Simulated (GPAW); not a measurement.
# Work function of 1T-PtSTe monolayer at several levels

Wanted: work functions and dipole of 1T-PtSTe monolayer, with the cost of each level. Where a layer proves gapped, the work function hangs on where the smearing puts the Fermi level, and the band edges take its place.

Calculated with GPAW 26.7.0; GPAW, PAW setups; layer in a repeated cell with vacuum, relaxation of atoms and in-plane cell, in the first sound run; inputs show where later runs differ.

Report form: the programs' logs are mostly left out.

**1. The structure**

The cell holds 3 atoms: 1 Te, 1 Pt and 1 S. Cell: a = 3.795 Å, b = 3.795 Å, c = 20.338 Å, α = 90.0°, β = 90.0°, γ = 120.0°. Vacuum lies along c.

**2. Relaxation**

The atoms are relaxed first, since the surface dipole, and with it the work function, follows the positions of the outer layers.

Contents of run.py:

```python
import json
import numpy as np
from ase import Atoms
from ase.filters import FrechetCellFilter
from ase.optimize import BFGS
from gpaw import GPAW, PW

slab = Atoms(
    ['Te', 'Pt', 'S'],
    positions=[
        [1.89750, 1.09552, 9.00000],
        [0.00000, 0.00000, 10.44385],
        [-0.00000, 2.19104, 11.33828]],
    cell=[[3.795, 0.0, 0.0], [-1.8975, 3.28657, 0.0], [0.0, 0.0, 20.3383]],
    pbc=[True, True, True])

slab.calc = GPAW(mode=PW(600), xc='PBE', kpts={'size': (9, 9, 1), 'gamma': True},
                 occupations={'name': 'fermi-dirac', 'width': 0.05}, nbands='160%',
                 convergence={'density': 1e-05}, maxiter=200,
                 symmetry={'tolerance': 1e-3}, txt='slab.txt')
result = {}
# The in-plane cell is free; stress needs a cell that repeats along all three vectors
path = []
opt = BFGS(FrechetCellFilter(slab, mask=[1, 1, 0, 0, 0, 1]), maxstep=0.2)
opt.attach(lambda: path.append((slab.get_potential_energy(), slab.positions.tolist(), slab.get_forces().tolist())))
result['relaxed'] = bool(opt.run(fmax=0.02, steps=45))
result['path'] = path
result['cell'] = slab.cell.tolist()
print('in-plane lattice', slab.cell.cellpar().round(4)[[0, 1, 5]])
energy = slab.get_potential_energy()
fermi = slab.calc.get_fermi_level()
v = slab.calc.get_electrostatic_potential().mean((0, 1)) - fermi
n = slab.calc.get_pseudo_density().mean((0, 1))
L = slab.cell[2, 2]
z = np.arange(len(v)) * L / len(v)
low, high = slab.positions[:, 2].min(), slab.positions[:, 2].max()
below, above = np.interp([low - 6.8, high + 6.8], z, v)
slopes = [np.interp(x, z, np.gradient(v, z)) for x in (low - 6.8, high + 6.8)]
eps = np.array([[slab.calc.get_eigenvalues(k, s) for k in range(len(slab.calc.get_ibz_k_points()))]
                for s in range(slab.calc.get_number_of_spins())]) - fermi
top, bottom = eps[eps < 0].max(), eps[eps > 0].min()
dipole = slab.get_dipole_moment()[2]
print(f'energy {energy:.4f} eV, Fermi level {fermi:.4f} eV, dipole {dipole:.5f} e A')
print(f'potential 6.8 A off the faces, from the Fermi level: lower {below:.4f} eV, upper {above:.4f} eV')
print(f'slope of the potential there: lower {slopes[0]:.5f}, upper {slopes[1]:.5f} eV/A')
print(f'nearest levels on the mesh: {top:.4f} and {bottom:.4f} eV')
print('magnetic moment', round(slab.get_magnetic_moment(), 3))
result.update(energy=energy, fermi=fermi, dipole=dipole, below=below, above=above, slopes=slopes, edges=[top, bottom],
              z=z.tolist(), v=v.tolist(), n=n.tolist(), positions=slab.positions.tolist(),
              forces=slab.get_forces(apply_constraint=False).tolist(), moments=slab.get_magnetic_moments().tolist())
json.dump(result, open('result.json', 'w'))
```

Run with:

```console
> OMP_NUM_THREADS=1 OPENBLAS_NUM_THREADS=1 python run.py
```

Wall time 8.4 min (1 thread of Arm Neoverse V2, shared host); peak memory 0.4 GiB.

This step gave:

```yaml
dipole_along_the_normal: -0.1374 e·Å
levels_nearest_the_fermi_level_on_the_mesh: -0.4920, 0.4226 eV from the Fermi level
```

The electrostatic potential energy of an electron (without an applied field's), less the Fermi level, planar mean by z:

z (Å), electrostatic potential energy of an electron (without an applied field's), less the Fermi level, planar mean (eV) and a bar from the least value:
```
      0.0        5.0 #############################
      0.5        5.0 #############################
      1.0        4.9 #############################
      1.5        4.9 #############################
      2.0        4.8 #############################
      2.5        4.8 #############################
      3.0        4.7 #############################
      3.5        4.7 #############################
      4.0        4.7 #############################
      4.5        4.6 #############################
      5.0        4.6 #############################
      5.5        4.5 #############################
      6.0        4.4 ############################
      6.5        4.3 ############################
      7.0        4.1 ############################
      7.5        3.1 ###########################
      8.0       -0.2 ######################
      8.5      -10.3 ##########
      9.0      -17.8 
      9.5       -9.0 ###########
     10.0      -11.0 #########
     10.5      -13.0 ######
     11.0       -7.6 #############
     11.5      -12.5 #######
     12.0       -2.2 ####################
     12.5        3.9 ############################
     13.0        5.3 ##############################
     13.5        5.6 ##############################
     14.0        5.6 ##############################
     14.5        5.6 ##############################
     15.0        5.6 ##############################
     15.5        5.5 ##############################
     16.0        5.5 ##############################
     16.5        5.4 ##############################
     17.0        5.4 ##############################
     17.5        5.3 ##############################
     18.0        5.3 ##############################
     18.5        5.2 #############################
     19.0        5.2 #############################
     19.5        5.1 #############################
     20.0        5.1 #############################
```

Pseudo valence density, planar mean against z:

```csv
z (Å),"pseudo valence density, planar mean (e/Å³)"
5.0,5.8e-5
5.5,2.2e-4
6.0,8.3e-4
6.5,0.00322
7.0,0.0126
7.5,0.0483
8.0,0.158
8.5,0.243
9.0,0.142
9.5,0.446
10.0,0.890
10.5,1.23
11.0,0.548
11.5,0.331
12.0,0.270
12.5,0.0953
13.0,0.0214
13.5,0.00457
14.0,0.00102
14.5,2.4e-4
15.0,5.7e-5
```

The relaxation lowered the energy of the cell by 0.410 eV (energies extrapolated to zero smearing; the optimiser's log prints free energies). The largest force left on a free atom is 0.0067 eV/Å.

**3. The slab's potential**

With the geometry fixed, the planar mean of the potential gives the vacuum level on each side.

This step: GPAW, PAW setups; slab in vacuum (GPAW 26.7.0).

The cell differs from the one that the last finished run ended in (c 20.338 → 20.619 Å).

run.py: that of step 2 with these lines changed.

```diff
@@ -3,4 +3,2 @@
 from ase import Atoms
-from ase.filters import FrechetCellFilter
-from ase.optimize import BFGS
 from gpaw import GPAW, PW
@@ -10,21 +8,14 @@
     positions=[
-        [1.89750, 1.09552, 9.00000],
-        [0.00000, 0.00000, 10.44385],
-        [-0.00000, 2.19104, 11.33828]],
-    cell=[[3.795, 0.0, 0.0], [-1.8975, 3.28657, 0.0], [0.0, 0.0, 20.3383]],
-    pbc=[True, True, True])
+        [1.90389, 1.09921, 9.00000],
+        [0.00000, -0.00000, 10.42912],
+        [-0.00000, 2.19842, 11.61942]],
+    cell=[[3.80779, 0.0, 0.0], [-1.90389, 3.29764, 0.0], [0.0, 0.0, 20.6194]],
+    pbc=[True, True, False])
 
-slab.calc = GPAW(mode=PW(600), xc='PBE', kpts={'size': (9, 9, 1), 'gamma': True},
+slab.calc = GPAW(mode=PW(400), xc='PBE', kpts={'size': (9, 9, 1), 'gamma': True},
                  occupations={'name': 'fermi-dirac', 'width': 0.05}, nbands='160%',
                  convergence={'density': 1e-05}, maxiter=200,
+                 poissonsolver={'dipolelayer': 'xy'},
                  symmetry={'tolerance': 1e-3}, txt='slab.txt')
 result = {}
-# The in-plane cell is free; stress needs a cell that repeats along all three vectors
-path = []
-opt = BFGS(FrechetCellFilter(slab, mask=[1, 1, 0, 0, 0, 1]), maxstep=0.2)
-opt.attach(lambda: path.append((slab.get_potential_energy(), slab.positions.tolist(), slab.get_forces().tolist())))
-result['relaxed'] = bool(opt.run(fmax=0.02, steps=45))
-result['path'] = path
-result['cell'] = slab.cell.tolist()
-print('in-plane lattice', slab.cell.cellpar().round(4)[[0, 1, 5]])
 energy = slab.get_potential_energy()
```

Run time: 27 s. Hardware: 1 thread; peak memory 0.21 GiB.

This step gave:

* dipole along the normal: -0.1040 e·Å
* levels nearest the Fermi level on the mesh: -0.4862, 0.4175 eV from the Fermi level
* upper work function: 5.801 eV
* lower work function: 4.306 eV
* upper ionisation energy: 6.287 eV

Electrostatic potential energy of an electron (without an applied field's), less the Fermi level, planar mean against z:

z (Å), electrostatic potential energy of an electron (without an applied field's), less the Fermi level, planar mean (eV) and a bar from the least value:
```
        0        5.1 #############################
        1        4.3 ############################
        2        4.3 ############################
        3        4.3 ############################
        4        4.3 ############################
        5        4.3 ############################
        6        4.3 ############################
        7        4.1 ############################
        8        0.7 ########################
        9      -18.1 
       10       -9.8 ##########
       11       -7.9 #############
       12       -4.3 #################
       13        5.3 #############################
       14        5.8 ##############################
       15        5.8 ##############################
       16        5.8 ##############################
       17        5.8 ##############################
       18        5.8 ##############################
       19        5.8 ##############################
       20        5.8 ##############################
```

Table of pseudo valence density, planar mean by z:

```csv
z (Å),"pseudo valence density, planar mean (e/Å³)"
5.0,5.2e-5
5.5,1.9e-4
6.0,6.8e-4
6.5,0.00264
7.0,0.0102
7.5,0.0383
8.0,0.132
8.5,0.246
9.0,0.117
9.5,0.407
10.0,0.765
10.5,1.32
11.0,0.614
11.5,0.371
12.0,0.293
12.5,0.121
13.0,0.0286
13.5,0.00589
14.0,0.00127
14.5,3.0e-4
15.0,6.7e-5
```

The layer is gapped, so the Fermi level lies somewhere inside the gap, set by smearing and numerics, and these work functions are no property of the material; the band edges below the vacuum level are. The potential is flat to 4.8e-5 eV/Å where it is read, so the vacuum is wide enough.

**4. Self-consistent run: xc = "RPBE"**

The same geometry under RPBE, to see how far the functional moves the levels against the vacuum.

run.py: that of step 3 with these lines changed.

```diff
@@ -14,3 +14,3 @@
 
-slab.calc = GPAW(mode=PW(400), xc='PBE', kpts={'size': (9, 9, 1), 'gamma': True},
+slab.calc = GPAW(mode=PW(400), xc='RPBE', kpts={'size': (9, 9, 1), 'gamma': True},
                  occupations={'name': 'fermi-dirac', 'width': 0.05}, nbands='160%',
```

Run time: 27 s. Hardware: 1 thread; peak memory 0.21 GiB.

Numbers from this step:

- dipole along the normal: -0.1058 e·Å
- levels nearest the Fermi level on the mesh: -0.4966, 0.4271 eV from the Fermi level
- upper work function: 5.718 eV
- lower work function: 4.198 eV
- upper ionisation energy: 6.215 eV

Electrostatic potential energy of an electron (without an applied field's), less the Fermi level, planar mean against z:

```csv
z (Å),"electrostatic potential energy of an electron (without an applied field's), less the Fermi level, planar mean (eV)"
0.0,4.96
0.5,4.20
1.0,4.20
1.5,4.20
2.0,4.20
2.5,4.20
3.0,4.20
3.5,4.20
4.0,4.20
4.5,4.20
5.0,4.20
5.5,4.19
6.0,4.18
6.5,4.13
7.0,3.94
7.5,3.24
8.0,0.560
8.5,-8.06
9.0,-18.2
9.5,-10.4
10.0,-9.85
10.5,-13.8
11.0,-8.03
11.5,-12.2
12.0,-4.39
12.5,3.29
13.0,5.19
13.5,5.60
14.0,5.69
14.5,5.71
15.0,5.72
15.5,5.72
16.0,5.72
16.5,5.72
17.0,5.72
17.5,5.72
18.0,5.72
18.5,5.72
19.0,5.72
19.5,5.72
20.0,5.72
20.5,5.22
```

Table of pseudo valence density, planar mean by z:

z (Å), pseudo valence density, planar mean (e/Å³) and a bar from the least value:
```
     0.00       0.00 
     0.64       0.00 
     1.07       0.00 
     1.72       0.00 
     2.15       0.00 
     2.79       0.00 
     3.22       0.00 
     3.87       0.00 
     4.51       0.00 
     4.94       0.00 
     5.58       0.00 
     6.01       0.00 
     6.66       0.00 
     7.09       0.01 
     7.73       0.07 ##
     8.38       0.25 ######
     8.81       0.15 ####
     9.45       0.39 #########
     9.88       0.59 #############
    10.52       1.32 ##############################
    10.95       0.64 ###############
    11.60       0.32 #######
    12.03       0.29 #######
    12.67       0.07 ##
    13.32       0.01 
    13.75       0.00 
    14.39       0.00 
    14.82       0.00 
    15.46       0.00 
    15.89       0.00 
    16.54       0.00 
    17.18       0.00 
    17.61       0.00 
    18.26       0.00 
    18.69       0.00 
    19.33       0.00 
    19.76       0.00 
    20.40       0.00
```

Force by atom:

```csv
atom,x (eV/Å),y (eV/Å),z (eV/Å),size
Te1,0.000,0.000,-0.217,0.217
Pt2,0.000,0.000,0.006,0.006
S3,0.000,0.000,0.211,0.211
```

The highest filled level lies 0.497 eV under the Fermi level, so the ionisation energy from the upper face is 5.718 + 0.497 = 6.215 eV, against 6.287 eV in the base run.

**5. Self-consistent run: xc = "revPBE"**

The same geometry under revPBE, to see how far the functional moves the levels against the vacuum.

run.py: that of step 4 with these lines changed.

```diff
@@ -14,3 +14,3 @@
 
-slab.calc = GPAW(mode=PW(400), xc='RPBE', kpts={'size': (9, 9, 1), 'gamma': True},
+slab.calc = GPAW(mode=PW(400), xc='revPBE', kpts={'size': (9, 9, 1), 'gamma': True},
                  occupations={'name': 'fermi-dirac', 'width': 0.05}, nbands='160%',
```

Wall time 27 s (1 thread); peak memory 0.21 GiB.

Numbers from this step:

```yaml
dipole_along_the_normal: -0.1051 e·Å
levels_nearest_the_fermi_level_on_the_mesh: -0.4925, 0.4235 eV from the Fermi level
upper_work_function: 5.710 eV
lower_work_function: 4.199 eV
upper_ionisation_energy: 6.202 eV
```

The electrostatic potential energy of an electron (without an applied field's), less the Fermi level, planar mean by z:

```csv
z (Å),"electrostatic potential energy of an electron (without an applied field's), less the Fermi level, planar mean (eV)"
0.0,4.95
0.5,4.20
1.0,4.20
1.5,4.20
2.0,4.20
2.5,4.20
3.0,4.20
3.5,4.20
4.0,4.20
4.5,4.20
5.0,4.20
5.5,4.19
6.0,4.18
6.5,4.13
7.0,3.95
7.5,3.26
8.0,0.586
8.5,-8.03
9.0,-18.2
9.5,-10.4
10.0,-9.82
10.5,-13.8
11.0,-8.01
11.5,-12.1
12.0,-4.37
12.5,3.30
13.0,5.20
13.5,5.60
14.0,5.68
14.5,5.70
15.0,5.71
15.5,5.71
16.0,5.71
16.5,5.71
17.0,5.71
17.5,5.71
18.0,5.71
18.5,5.71
19.0,5.71
19.5,5.71
20.0,5.71
20.5,5.22
```

The highest filled level lies 0.493 eV under the Fermi level, so the ionisation energy from the upper face is 5.710 + 0.493 = 6.202 eV, against 6.287 eV in the base run.

**6. OptPBE vdW: xc = "optPBE-vdW"**

The same geometry under optPBE-vdW, to see how far the functional moves the levels against the vacuum (the van der Waals functionals take revPBE setups).

run.py: that of step 5 with these lines changed.

```diff
@@ -14,3 +14,3 @@
 
-slab.calc = GPAW(mode=PW(400), xc='revPBE', kpts={'size': (9, 9, 1), 'gamma': True},
+slab.calc = GPAW(mode=PW(400), xc='optPBE-vdW', kpts={'size': (9, 9, 1), 'gamma': True},
                  occupations={'name': 'fermi-dirac', 'width': 0.05}, nbands='160%',
```

It took 36 s on 1 thread; peak memory 0.37 GiB.

This step gave:

| Property | Result |
| --- | --- |
| dipole along the normal | -0.1056 e·Å |
| levels nearest the Fermi level on the mesh | -0.4969, 0.4225 eV from the Fermi level |
| upper work function | 6.055 eV |
| lower work function | 4.538 eV |
| upper ionisation energy | 6.552 eV |

The highest filled level lies 0.497 eV under the Fermi level, so the ionisation energy from the upper face is 6.055 + 0.497 = 6.552 eV, against 6.287 eV in the base run.

**7. Self-consistent run: xc = "LDA"**

The same geometry under LDA, to see how far the functional moves the levels against the vacuum.

run.py: that of step 6 with these lines changed.

```diff
@@ -14,3 +14,3 @@
 
-slab.calc = GPAW(mode=PW(400), xc='optPBE-vdW', kpts={'size': (9, 9, 1), 'gamma': True},
+slab.calc = GPAW(mode=PW(400), xc='LDA', kpts={'size': (9, 9, 1), 'gamma': True},
                  occupations={'name': 'fermi-dirac', 'width': 0.05}, nbands='160%',
```

Run time: 25 s. Hardware: 1 thread; peak memory 0.2 GiB.

This step gave:

```yaml
dipole_along_the_normal: -0.1008 e·Å
levels_nearest_the_fermi_level_on_the_mesh: -0.4688, 0.4028 eV from the Fermi level
upper_work_function: 6.018 eV
lower_work_function: 4.568 eV
upper_ionisation_energy: 6.487 eV
```

The highest filled level lies 0.469 eV under the Fermi level, so the ionisation energy from the upper face is 6.018 + 0.469 = 6.487 eV, against 6.287 eV in the base run.

**8. Self-consistent run: xc = "vdW-DF2"**

The same geometry under vdW-DF2, to see how far the functional moves the levels against the vacuum (the van der Waals functionals take revPBE setups).

run.py: that of step 7 with these lines changed.

```diff
@@ -14,3 +14,3 @@
 
-slab.calc = GPAW(mode=PW(400), xc='LDA', kpts={'size': (9, 9, 1), 'gamma': True},
+slab.calc = GPAW(mode=PW(400), xc='vdW-DF2', kpts={'size': (9, 9, 1), 'gamma': True},
                  occupations={'name': 'fermi-dirac', 'width': 0.05}, nbands='160%',
```

The job ended after 34 s (1 thread; peak memory 0.37 GiB).

Numbers from this step:

```yaml
dipole_along_the_normal: -0.1079 e·Å
levels_nearest_the_fermi_level_on_the_mesh: -0.5200, 0.4376 eV from the Fermi level
upper_work_function: 6.229 eV
lower_work_function: 4.679 eV
upper_ionisation_energy: 6.749 eV
```

Electrostatic potential energy of an electron (without an applied field's), less the Fermi level, planar mean against z:

```csv
z (Å),"electrostatic potential energy of an electron (without an applied field's), less the Fermi level, planar mean (eV)"
0.0,5.45
0.5,4.68
1.0,4.68
1.5,4.68
2.0,4.68
2.5,4.68
3.0,4.68
3.5,4.68
4.0,4.68
4.5,4.68
5.0,4.68
5.5,4.67
6.0,4.65
6.5,4.59
7.0,4.37
7.5,3.58
8.0,0.768
8.5,-7.98
9.0,-18.2
9.5,-10.5
10.0,-10.0
10.5,-13.9
11.0,-8.04
11.5,-12.0
12.0,-4.16
12.5,3.63
13.0,5.64
13.5,6.09
14.0,6.20
14.5,6.22
15.0,6.23
15.5,6.23
16.0,6.23
16.5,6.23
17.0,6.23
17.5,6.23
18.0,6.23
18.5,6.23
19.0,6.23
19.5,6.23
20.0,6.23
20.5,5.72
```

The highest filled level lies 0.520 eV under the Fermi level, so the ionisation energy from the upper face is 6.229 + 0.520 = 6.749 eV, against 6.287 eV in the base run.

**9. Real-space grid: mode = "fd"**

A real-space grid is a second complete basis, so it checks the plane-wave result.

run.py: that of step 8 with these lines changed.

```diff
@@ -3,3 +3,3 @@
 from ase import Atoms
-from gpaw import GPAW, PW
+from gpaw import GPAW
 
@@ -14,3 +14,3 @@
 
-slab.calc = GPAW(mode=PW(400), xc='vdW-DF2', kpts={'size': (9, 9, 1), 'gamma': True},
+slab.calc = GPAW(mode='fd', h=0.18, xc='PBE', kpts={'size': (9, 9, 1), 'gamma': True},
                  occupations={'name': 'fermi-dirac', 'width': 0.05}, nbands='160%',
```

Run time: 92 s. Hardware: 1 thread; peak memory 0.55 GiB.

Numbers from this step:

```
dipole along the normal                    : -0.1035 e·Å
levels nearest the Fermi level on the mesh : -0.4864, 0.4178 eV from the Fermi level
upper work function                        : 5.800 eV
lower work function                        : 4.308 eV
upper ionisation energy                    : 6.287 eV
```

The highest filled level lies 0.486 eV under the Fermi level, so the ionisation energy from the upper face is 5.800 + 0.486 = 6.287 eV, against 6.287 eV in the base run.

(Part 1 of 2 ends here.)

[Logs are printed without paths, hosts, clocks, repeated set-up lines and the standing remarks that a program may print on its own settings, such as how far it seeks lower states.]

[Hosts, paths, dates, database ids (printed as entryN), source tags and the programs' standing remarks are cut or masked in the printed files.]
